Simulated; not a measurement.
# Phonons of YCuAg in the AlB2 type

Question: is the lattice of YCuAg in the AlB2 type stable, and if so, what are its coupling constant and resistivity?

Main program and level: unnamed code; DFT LDA, scalar-relativistic, plane waves, PAW; PAW set soft_1.

The structure was built from a prototype and need not be the compound's stable phase.

**1. The structure**

Symmetry: P-6m2, No. 187, hexagonal system. Conventional cell: a = 4.084 Å, b = 4.084 Å, c = 4.288 Å, α = 90.00°, β = 90.00°, γ = 120.00°. Nearest to Y lie 6 Ag at 3.19 Å and 6 Cu at 3.19 Å. Cu has 3 Ag at 2.36 Å and 6 Y at 3.19 Å nearest. Nearest to Ag lie 3 Cu at 2.36 Å and 6 Y at 3.19 Å. Farther neighbours are not listed.

**2. Relaxing cell and atoms**

The structure is brought to rest under this functional.

File input.yaml:

```yaml
crystal:
  lattice:
    - [4.0841, 0.0, 0.0]
    - [-2.04205, 3.53693, 0.0]
    - [0.0, 0.0, 4.2883]
  atoms:
    - { symbol: "Y", position: [0.0, 0.0, 0.0] }
    - { symbol: Cu, position: [0.33333333, 0.66666667, 0.5] }
    - { symbol: Ag, position: [0.66666667, 0.33333333, 0.5] }
kpoints:
  mp_grid: { grid: [9, 9, 8] }
hamiltonian:
  xc: lda
  pseudopotentials: { kind: paw, paw: { folder: soft_1 }, xc_functional: pbe }
scf:
  occupations: { method: gaussian, width: 0.1 }
output:
  forces: true
  stress: true
  eigenvalues: true
relax:
  adjacent_minimum: "off"
  f_tol: 0.005
  max_steps: 80
  cell: { stress_tol: 0.05 }
```

On the command line:

```
> dft run input.yaml --threads 4 --pin off --max-ram 12288MiB --backend cpu --events-out ev --progress --plain --runs-dir out
```

Numbers of over 12 decimals in the logs are rounded to 6 here.

The log of the run:

```text
Engine: dft, x86_64-unknown-linux-gnu
Pseudopotentials: kind: paw
Pseudopotential: Y, paw, valence charge 11, recommended cutoff 420 eV (normal), soft_1/Y.paw
Pseudopotential: Cu, paw, valence charge 19, recommended cutoff 420 eV (normal), soft_1/Cu.paw
Pseudopotential: Ag, paw, valence charge 19, recommended cutoff 420 eV (normal), soft_1/Ag.paw
Functional definition: SPW92
  exchange = slater_x
  correlation = pw_c
Crystal: 3 atoms, lattice volume = 61.945 Å³
Basis set: ecut = 420 eV, 1203 PW (Γ)
Bands: 30, of which v1, the nominal top of the filled ones, is band 25 counted from 1 (24 counted from 0)
Symmetry: 12 space group operations
Space group: P-6m2 (ITA 187), of the structure as read, at distance tolerance 4.0e-5 Å
k-points: 60 of 648 (time reversal used)
Non-local potential: Y, projectors of the file, l = 0: 3, l = 1: 2, l = 2: 2, l = 3: 1
Non-local potential: Cu, projectors of the file, l = 0: 3, l = 1: 2, l = 2: 3, l = 3: 1
Non-local potential: Ag, projectors of the file, l = 0: 3, l = 1: 2, l = 2: 2, l = 3: 1
PAW form: soft (Blöchl's): semilocal exchange-correlation on the pseudo side does not see the compensation charge
PAW frozen core: Y, regenerated for the run's functional, and the local potential with it (the file was generated under x = pbe(κ = 0.804, μ = 0.219515), c = pbe(β = 0.066725))
PAW frozen core: Cu, regenerated for the run's functional, and the local potential with it (the file was generated under x = pbe(κ = 0.804, μ = 0.219515), c = pbe(β = 0.066725))
PAW frozen core: Ag, regenerated for the run's functional, and the local potential with it (the file was generated under x = pbe(κ = 0.804, μ = 0.219515), c = pbe(β = 0.066725))
PAW one-centre angular grid: Y, 590 points (default); XC on 64 Gauss nodes
PAW one-centre angular grid: Cu, 590 points (default); XC on 64 Gauss nodes
PAW one-centre angular grid: Ag, 590 points (default); XC on 64 Gauss nodes
Initial density: superposition of atomic densities (chi_scale 0.1, normalization cell, long waves kept (reshape's long-wave potential 0.00 eV rms))
Initial wavefunctions: pseudopotential atomic-orbital guess
Functional: x = slater, c = lda
SCF iter   1: F=—  HF=-17766.932114 eV  |F-HF|=—  |Δ(HF+E_count)|=         —  Δρ=4.73e-1  dr2=1.22e2  ethr=3.10e-3  ⟨swp⟩=5.1  Hψ=6060  notcnv=0
preconditioner: auto → Kerker (q_TF=auto, 2.624 Å⁻¹)  [metal: Δε(μ)=0.009 eV  Ē_g=8.806 eV  σ=0.100 eV  W_gap=0.05  n_scr=20 (ndim 8)  ℏωp=26.3 eV  f_vac=0.000  D(μ)=5.00/eV (n_scr^D=58)]
SCF iter   2: F=—  HF=-17761.089958 eV  |F-HF|=—  |Δ(HF+E_count)|=    5.84e0  Δρ=1.53e-1  dr2=1.52e1  ethr=3.10e-3  ⟨swp⟩=2.0  Hψ=4072  notcnv=0  defer=10
SCF iter   3: F=—  HF=-17760.077279 eV  |F-HF|=—  |Δ(HF+E_count)|=    1.01e0  Δρ=6.97e-2  dr2=3.73e0  ethr=3.10e-3  ⟨swp⟩=2.0  Hψ=2569  notcnv=0  defer=31
SCF iter   4: F=—  HF=-17759.759188 eV  |F-HF|=—  |Δ(HF+E_count)|=   3.18e-1  Δρ=3.12e-2  dr2=8.23e-1  ethr=3.10e-3  ⟨swp⟩=2.0  Hψ=2238  notcnv=0  defer=36
SCF iter   5: F=—  HF=-17759.660314 eV  |F-HF|=—  |Δ(HF+E_count)|=   9.89e-2  Δρ=1.24e-2  dr2=1.48e-1  ethr=1.68e-3  ⟨swp⟩=2.0  Hψ=2382  notcnv=0  defer=44
SCF iter   6: F=—  HF=-17759.632950 eV  |F-HF|=—  |Δ(HF+E_count)|=   2.74e-2  Δρ=5.94e-3  dr2=2.17e-2  ethr=3.02e-4  ⟨swp⟩=1.9  Hψ=2207  notcnv=0  defer=44
SCF iter   7: F=—  HF=-17759.630904 eV  |F-HF|=—  |Δ(HF+E_count)|=   2.05e-3  Δρ=1.28e-3  dr2=9.11e-4  ethr=4.42e-5  ⟨swp⟩=2.0  Hψ=2183  notcnv=0  defer=44
SCF iter   8: F=—  HF=-17759.630472 eV  |F-HF|=—  |Δ(HF+E_count)|=   4.32e-4  Δρ=7.26e-4  dr2=2.22e-4  ethr=1.86e-6  ⟨swp⟩=2.0  Hψ=3406  notcnv=0  defer=44
SCF iter   9: F=—  HF=-17759.630538 eV  |F-HF|=—  |Δ(HF+E_count)|=   6.58e-5  Δρ=5.56e-4  dr2=1.63e-4  ethr=4.53e-7  ⟨swp⟩=2.0  Hψ=2036  notcnv=0  defer=44
SCF iter  10: F=—  HF=-17759.630519 eV  |F-HF|=—  |Δ(HF+E_count)|=   1.89e-5  Δρ=1.79e-4  dr2=1.88e-5  ethr=3.33e-7  ⟨swp⟩=1.4  Hψ=1802  notcnv=0  defer=44
SCF iter  11: F=—  HF=-17759.630523 eV  |F-HF|=—  |Δ(HF+E_count)|=   4.76e-6  Δρ=1.19e-5  dr2=1.05e-7  ethr=3.83e-8  ⟨swp⟩=2.0  Hψ=2182  notcnv=0  defer=44
SCF iter  12: F=-17759.630523 eV  HF=-17759.630523 eV  |F-HF|=7.46e-9  |Δ(HF+E_count)|=   3.02e-8  Δρ=4.55e-6  dr2=1.72e-8  ethr=2.04e-10  ⟨swp⟩=7.8  Hψ=6972  notcnv=0
SCF 1 converged in 12 iterations: F = -17759.630523 eV  dr2 = 1.72e-8
  greatest PAW one-centre occupation: 1.001 electrons in one spin orbital (limit 2), on the Ag atom at site 2 (counted from 0), in its partial waves of l = 0
relax step   1: F+E_penalty+E_count = -17759.63052339 eV  Δ(F+E_penalty+E_count) = +0.000e0 eV  max|allowed force component| = 5.860e-17 eV/Å  Δτ_max = 0.0000 Å  P = -0.756 GPa  Ω = 61.945 Å³  (12 SCF iters, dr2 threshold 1.00e-7 eV, accepted)
Crystal: 3 atoms, lattice volume = 60.289 Å³
Basis set: ecut = 420 eV, 1177 PW (Γ)
Initial density: handed on by an earlier stage of this run
Initial wavefunctions: those handed on with the density
iter 1 solved again at ethr=1.20e-4 eV; its pass at ethr=3.10e-3 eV (dr2=5.86e-2 eV) is discarded
SCF iter   1: F=—  HF=-17759.862341 eV  |F-HF|=—  |Δ(HF+E_count)|=         —  Δρ=1.02e-2  dr2=5.82e-2  ethr=1.20e-4  ⟨swp⟩=1.0  Hψ=8558  notcnv=0
preconditioner: auto → Kerker (q_TF=auto, 2.636 Å⁻¹)  [metal: Δε(μ)=0.047 eV  Ē_g=10.148 eV  σ=0.100 eV  W_gap=0.25  n_scr=20 (ndim 8)  ℏωp=26.6 eV  f_vac=0.000  D(μ)=2.41/eV (n_scr^D=20)]
SCF iter   2: F=—  HF=-17759.853926 eV  |F-HF|=—  |Δ(HF+E_count)|=   8.42e-3  Δρ=2.90e-3  dr2=8.62e-3  ethr=1.19e-4  ⟨swp⟩=2.0  Hψ=2074  notcnv=0
SCF iter   3: F=—  HF=-17759.851711 eV  |F-HF|=—  |Δ(HF+E_count)|=   2.21e-3  Δρ=1.99e-3  dr2=3.42e-3  ethr=1.76e-5  ⟨swp⟩=2.0  Hψ=2171  notcnv=0
SCF iter   4: F=—  HF=-17759.851082 eV  |F-HF|=—  |Δ(HF+E_count)|=   6.29e-4  Δρ=6.10e-4  dr2=3.22e-4  ethr=6.99e-6  ⟨swp⟩=2.0  Hψ=2096  notcnv=0
SCF iter   5: F=—  HF=-17759.851022 eV  |F-HF|=—  |Δ(HF+E_count)|=   6.03e-5  Δρ=2.30e-4  dr2=2.83e-5  ethr=6.58e-7  ⟨swp⟩=2.0  Hψ=2406  notcnv=0
SCF iter   6: F=—  HF=-17759.851017 eV  |F-HF|=—  |Δ(HF+E_count)|=   4.76e-6  Δρ=7.05e-5  dr2=2.93e-6  ethr=5.77e-8  ⟨swp⟩=2.0  Hψ=2973  notcnv=0
SCF iter   7: F=—  HF=-17759.851019 eV  |F-HF|=—  |Δ(HF+E_count)|=   2.04e-6  Δρ=2.64e-5  dr2=5.19e-7  ethr=5.98e-9  ⟨swp⟩=2.0  Hψ=2905  notcnv=0
SCF iter   8: F=-17759.851019 eV  HF=-17759.851019 eV  |F-HF|=3.57e-8  |Δ(HF+E_count)|=   1.14e-7  Δρ=5.99e-6  dr2=2.51e-8  ethr=6.12e-10  ⟨swp⟩=5.0  Hψ=6743  notcnv=0
SCF 2 converged in 8 iterations: F = -17759.851019 eV  dr2 = 2.51e-8
[...]
SCF 3 converged in 8 iterations: F = -17760.041989 eV  dr2 = 8.48e-9
relax step   3: F+E_penalty+E_count = -17760.04198870 eV  Δ(F+E_penalty+E_count) = -1.910e-1 eV  max|allowed force component| = 2.159e-17 eV/Å  Δτ_max = 0.0000 Å  P = -1.134 GPa  Ω = 59.554 Å³  energy of the carried Pulay correction = +3.924e-4 eV  (8 SCF iters, dr2 threshold 3.00e-7 eV, accepted)
[... from here on, the SCF cycles and remarks between the steps are left out ...]
relax step   4: F+E_penalty+E_count = -17760.14213025 eV  Δ(F+E_penalty+E_count) = -1.001e-1 eV  max|allowed force component| = 1.658e-17 eV/Å  Δτ_max = 0.0000 Å  P = +1.346 GPa  Ω = 57.122 Å³  energy of the carried Pulay correction = +9.623e-4 eV  (8 SCF iters, dr2 threshold 3.00e-7 eV, accepted)
relax step   5: F+E_penalty+E_count = -17760.21698377 eV  Δ(F+E_penalty+E_count) = -7.485e-2 eV  max|allowed force component| = 1.773e-17 eV/Å  Δτ_max = 0.0000 Å  P = -0.874 GPa  Ω = 57.086 Å³  energy of the carried Pulay correction = +8.356e-4 eV  (7 SCF iters, dr2 threshold 3.00e-7 eV, accepted)
relax step   6: F+E_penalty+E_count = -17760.21841858 eV  Δ(F+E_penalty+E_count) = -1.435e-3 eV  max|allowed force component| = 4.356e-17 eV/Å  Δτ_max = 0.0000 Å  P = +0.331 GPa  Ω = 55.935 Å³  energy of the carried Pulay correction = +1.116e-3 eV  (7 SCF iters, dr2 threshold 3.00e-7 eV, accepted)
relax step   7: F+E_penalty+E_count = -17760.22061792 eV  Δ(F+E_penalty+E_count) = -2.199e-3 eV  max|allowed force component| = 3.084e-17 eV/Å  Δτ_max = 0.0000 Å  P = +0.090 GPa  Ω = 56.248 Å³  energy of the carried Pulay correction = +1.045e-3 eV  (7 SCF iters, dr2 threshold 3.00e-7 eV, accepted)
relax step   8: F+E_penalty+E_count = -17760.22074310 eV  Δ(F+E_penalty+E_count) = -1.252e-4 eV  max|allowed force component| = 2.043e-17 eV/Å  Δτ_max = 0.0000 Å  P = +0.002 GPa  Ω = 56.359 Å³  energy of the carried Pulay correction = +1.019e-3 eV  (6 SCF iters, dr2 threshold 1.67e-7 eV, accepted)
relax step   9: F+E_penalty+E_count = -17760.22162894 eV  Δ(F+E_penalty+E_count) = -8.858e-4 eV  max|allowed force component| = 1.889e-17 eV/Å  Δτ_max = 0.0000 Å  P = +0.028 GPa  Ω = 56.359 Å³  stress off target by 6.18e-2 GPa  SCF on the basis re-selected at this cell (its energy is not comparable with the rows above)  (8 SCF iters)
relax step  10: F+E_penalty+E_count = -17760.22164194 eV  Δ(F+E_penalty+E_count) = -1.300e-5 eV  max|allowed force component| = 2.313e-18 eV/Å  Δτ_max = 0.0000 Å  P = -0.006 GPa  Ω = 56.361 Å³  energy of the carried Pulay correction = -2.096e-6 eV  (6 SCF iters, dr2 threshold 9.54e-9 eV, accepted)
iter 1 solved again at ethr=3.48e-8 eV; its pass at ethr=3.10e-3 eV (dr2=1.71e-5 eV) is discarded
SCF iter   1: F=—  HF=-17760.221637 eV  |F-HF|=—  |Δ(HF+E_count)|=         —  Δρ=1.12e-6  dr2=2.67e-10  ethr=3.48e-8  ⟨swp⟩=3.1  Hψ=11213  notcnv=0
eigensolver tolerance schedule: the retry pair's looser diagonalisation over-reported the residual by 63823.20 of it (diagonalisation noise at 2.54 of the residual, at the tolerance the schedule requests for it); recorded, not acted on — ethr = c·dr2/N_el stays at c = 1.0e-1
SCF iter   2: F=—  HF=-17760.221643 eV  |F-HF|=—  |Δ(HF+E_count)|=   5.59e-6  Δρ=5.75e-7  dr2=9.14e-11  ethr=1.00e-12  ⟨swp⟩=3.0  Hψ=4038  notcnv=0
iter 3 did not close the SCF: its close was put off for the readings that it lacked (scf_convergence_deferred on its scf_iter line)
SCF iter   3: F=-17760.221643 eV  HF=-17760.221643 eV  |F-HF|=3.64e-12  |Δ(HF+E_count)|=  1.46e-11  Δρ=2.64e-7  dr2=2.29e-11  ethr=1.00e-12  ⟨swp⟩=1.0  Hψ=1800  notcnv=0
iter 4 did not close the SCF: its close was put off for the readings that it lacked (scf_convergence_deferred on its scf_iter line)
SCF iter   4: F=-17760.221643 eV  HF=-17760.221643 eV  |F-HF|=7.28e-12  |Δ(HF+E_count)|=  1.09e-11  Δρ=5.98e-8  dr2=3.42e-12  ethr=1.00e-12  ⟨swp⟩=1.0  Hψ=1800  notcnv=0
iter 5 did not close the SCF: its close was put off for the readings that it lacked (scf_convergence_deferred on its scf_iter line)
SCF iter   5: F=-17760.221643 eV  HF=-17760.221643 eV  |F-HF|=7.28e-12  |Δ(HF+E_count)|=  3.64e-12  Δρ=9.93e-8  dr2=3.91e-12  ethr=1.00e-12  ⟨swp⟩=1.0  Hψ=1800  notcnv=0
iter 6 did not close the SCF: its close was put off for the readings that it lacked (scf_convergence_deferred on its scf_iter line)
SCF iter   6: F=-17760.221643 eV  HF=-17760.221643 eV  |F-HF|=3.64e-12  |Δ(HF+E_count)|=  3.64e-12  Δρ=1.26e-8  dr2=1.14e-13  ethr=1.00e-12  ⟨swp⟩=1.0  Hψ=1800  notcnv=0
SCF iter   7: F=-17760.221643 eV  HF=-17760.221643 eV  |F-HF|=3.64e-12  |Δ(HF+E_count)|=  3.64e-12  Δρ=4.63e-9  dr2=8.28e-15  ethr=1.00e-12  ⟨swp⟩=3.0  Hψ=6016  notcnv=0
SCF 11 converged in 7 iterations: F = -17760.221643 eV  dr2 = 8.28e-15
relax step  11: F+E_penalty+E_count = -17760.22164269 eV  Δ(F+E_penalty+E_count) = -7.502e-7 eV  max|allowed force component| = 4.626e-18 eV/Å  Δτ_max = 0.0000 Å  P = -0.006 GPa  Ω = 56.361 Å³  stress off target by 7.43e-3 GPa  SCF on the basis re-selected at this cell (its energy is not comparable with the rows above)  (7 SCF iters)
basis re-selected at this cell: Δ(F+E_penalty+E_count) = -7.502e-7 eV, ΔP = +0.000 GPa vs the last step (what re-selecting the basis moved, of the pressure what is left beyond the Pulay correction that the steps carried, after the strain that the cell walked since its last selection, with what the two solves' SCF thresholds leave and, on support functions, any second-order correction that the steps lacked; it is no m [...]
SCF converged after 7 iterations
Free energy (F): -17760.221643 eV
Harris-Foulkes:  -17760.221643 eV  (|F-HF|=3.64e-12)
Internal energy: -17760.210070 eV  (E = F + TS)
E sigma→0 (E₀):  -17760.215856 eV
Entropy (-TS):   -0.011572 eV (-3.857 meV/atom)
Fermi energy:    14.169486 eV
--- Per-component energies (eV) ---
  E_band       = -785.420279
  E_kinetic    = 1050.689449
  E_local      = -8542.782919  (includes V_loc(G=0)·N_el)
  E_nonlocal   = 961.970620
  E_hartree    = 3766.097773
  E_xc         = -406.083071
  E_vxc        = -498.132591  (∫ρ·V_xc dr)
  E_paw        = -8284.989261  (= ΣΔE_a)
  E_vpaw       = -1289.361616  (= ΣTr[D̂ρ^β])
  E_aug_tail   = 0.001230  (compensation charges beyond the density's cutoff)
  E_ewald      = -6306.617945
  E_core_change = 1.504054  (= ΣΔE_core)
  E_smearing   = -0.011572  (= −TS)
  E_closure    = -0.000000  (closes the sum)
  Σ components = -17760.221643   (vs F -17760.221643, Δ=0.00e0)
--- Forces (eV/Å), atoms counted from 1 ---
  atom   1  Y      0.00000000    -0.00000000     0.00000000
  atom   2  Cu     0.00000000    -0.00000000     0.00000000
  atom   3  Ag     0.00000000     0.00000000     0.00000000
  max |Σ_I F_I| component: 1.39e-17 eV/Å
--- Stress (GPa, compression-positive) ---
       -0.007425       0.000000       0.000000
        0.000000      -0.007425       0.000000
        0.000000       0.000000      -0.003080
  P = ⅓ Tr σ = -0.0060 GPa (-0.060 kbar)
--- Band table (eV; the first three rows and the last of 60) ---
  k-point 0: bands = [... 21 lower, 11.3904, 11.3904, 14.2239, 14.2239, 14.6904, 18.2629, 18.2629, 19.0597, ... 1 higher]
  k-point 1: bands = [... 21 lower, 11.3732, 11.3732, 14.5258, 14.5258, 14.8832, 17.7210, 17.7210, 18.8840, ... 1 higher]
  k-point 2: bands = [... 21 lower, 11.3329, 11.3329, 14.7112, 15.3228, 15.3228, 16.9378, 16.9378, 18.0192, ... 1 higher]
  k-point 59: bands = [... 21 lower, 11.8533, 11.8834, 12.0494, 14.1849, 14.2357, 14.9958, 18.2151, 19.4836, ... 1 higher]
--- Relaxed structure (9 steps of the walk, 9 accepted, 2 SCFs on fresh bases) ---
  F+E_penalty+E_count = -17760.22164269 eV   max|allowed force component| = 4.626e-18 eV/Å   (the final SCF, on the basis selected at the relaxed cell)
  cell:  # Å, volume = 56.3606 Å³
    - [4.372183, 0.0, 0.0]
    - [-2.186091, 3.786421, 0.0]
    - [0.0, 0.0, 3.404459]
  atoms:
    - { symbol: Y, position: [0, 0, 0.0] }
    - { symbol: Cu, position: [0.333333, 0.666667, 0.5] }
    - { symbol: Ag, position: [0.666667, 0.333333, 0.5] }
```

Elapsed: 24 s, on 4 threads of AMD EPYC 7B13 (Zen 3), shared host; peak memory 0.56 GiB; 88 s of CPU time.

Relaxation path:

| step | energy less that of the first step (eV) | largest force component (eV/Å) | pressure (GPa) | volume (Å³) |
| --- | --- | --- | --- | --- |
| 1 | 0.0000 | 0.0000 | -0.76 | 61.95 |
| 2 | -0.2205 | 0.0000 | -0.17 | 60.29 |
| 3 | -0.4115 | 0.0000 | -1.13 | 59.55 |
| 4 | -0.5116 | 0.0000 | 1.35 | 57.12 |
| 5 | -0.5865 | 0.0000 | -0.87 | 57.09 |
| 6 | -0.5879 | 0.0000 | 0.33 | 55.94 |
| 7 | -0.5901 | 0.0000 | 0.09 | 56.25 |
| 8 | -0.5902 | 0.0000 | 0.00 | 56.36 |
| 9* | -0.5911 | 0.0000 | 0.03 | 56.36 |
| 10 | -0.5911 | 0.0000 | -0.01 | 56.36 |
| 11* | -0.5911 | 0.0000 | -0.01 | 56.36 |

Relaxation steps marked * repeat the geometry before them on a plane-wave basis chosen anew for their cell, so energy and pressure can jump there.

The run keeps the 12 symmetry operations that it works with, so distortions that break them were not tested.

| cell as run | before | after | change |
| --- | --- | --- | --- |
| a (Å) | 4.084 | 4.372 | +7.1 % |
| b (Å) | 4.084 | 4.372 | +7.1 % |
| c (Å) | 4.288 | 3.404 | -20.6 % |
| volume (Å³/atom) | 20.65 | 18.79 | -9.0 % |

Final coordinates:

```
Y Cu Ag
1.0
     4.37218    0.00000    0.00000
    -2.18609    3.78642    0.00000
     0.00000    0.00000    3.40446
Y Cu Ag
1 1 1
Direct
  0.00000 0.00000 0.00000
  0.33333 0.66667 0.50000
  0.66667 0.33333 0.50000
```

This step gave:

| Quantity | Value |
| --- | --- |
| pressure | -0.005977 GPa |
| volume per atom | 18.79 Å³/atom |
| metallic on mesh | yes |
| gap on the k-mesh | 0 eV |

The largest force is now zero by symmetry and the largest stress component 0.0074 GPa.

**3. Relaxation**

The relaxation is repeated from the new cell as a check.

input.yaml, the sections that differ from step 2:

```yaml
crystal:
  lattice:
    - [4.3721825349, 0.0, 0.0]
    - [-2.1860912674, 3.7864211452, 0.0]
    - [0.0, 0.0, 3.4044594042]
  atoms:
    - { symbol: "Y", position: [0.0, 0.0, 0.0] }
    - { symbol: Cu, position: [0.3333333333, 0.6666666667, 0.5] }
    - { symbol: Ag, position: [0.6666666667, 0.3333333333, 0.5] }
# kpoints, hamiltonian, scf, output, relax: as in step 2
```

The log of the run:

```text
[the first part of the log is left out]
  E_paw        = -8284.989262  (= ΣΔE_a)
  E_vpaw       = -1289.361629  (= ΣTr[D̂ρ^β])
  E_aug_tail   = 0.001230  (compensation charges beyond the density's cutoff)
  E_ewald      = -6306.617945
  E_core_change = 1.504054  (= ΣΔE_core)
  E_smearing   = -0.011572  (= −TS)
  E_closure    = 0.000000  (closes the sum)
  Σ components = -17760.221643   (vs F -17760.221643, Δ=0.00e0)
[...]
--- Stress (GPa, compression-positive) ---
       -0.007425      -0.000000       0.000000
       -0.000000      -0.007425       0.000000
        0.000000       0.000000      -0.003079
  P = ⅓ Tr σ = -0.0060 GPa (-0.060 kbar)
--- Band table (eV; the first three rows and the last of 60) ---
[...]
--- Relaxed structure (1 steps of the walk, 1 accepted, 1 SCFs on fresh bases) ---
[...]
cell:  # Å, volume = 56.3606 Å³
    - [4.372183, -2.8867513994634537e-11, 0.0]
    - [-2.186091, 3.786421, 0.0]
    - [0.0, 0.0, 3.4044594042]
  atoms:
    - { symbol: Y, position: [0.0, 0.0, 0.0] }
    - { symbol: Cu, position: [0.333333, 0.666667, 0.5] }
    - { symbol: Ag, position: [0.666667, 0.333333, 0.5] }
```

The job ended after 5.3 s (4 threads; peak memory 0.53 GiB; 19 s of CPU time).

Little changed from the start: no atom moved by 0.005 Å and no cell edge by 0.1 %.

This step gave:

```yaml
pressure: -0.005976 GPa
```

The largest force is now zero by symmetry and the largest stress component 0.0074 GPa.

[end of part 1 of 3]

[Logs are printed without paths, hosts, clocks, repeated set-up lines and the standing remarks that a program may print on its own settings, such as how far it seeks lower states.]

[Hosts, paths, dates, database ids (printed as entryN), source tags and the programs' standing remarks are cut or masked in the printed files.]
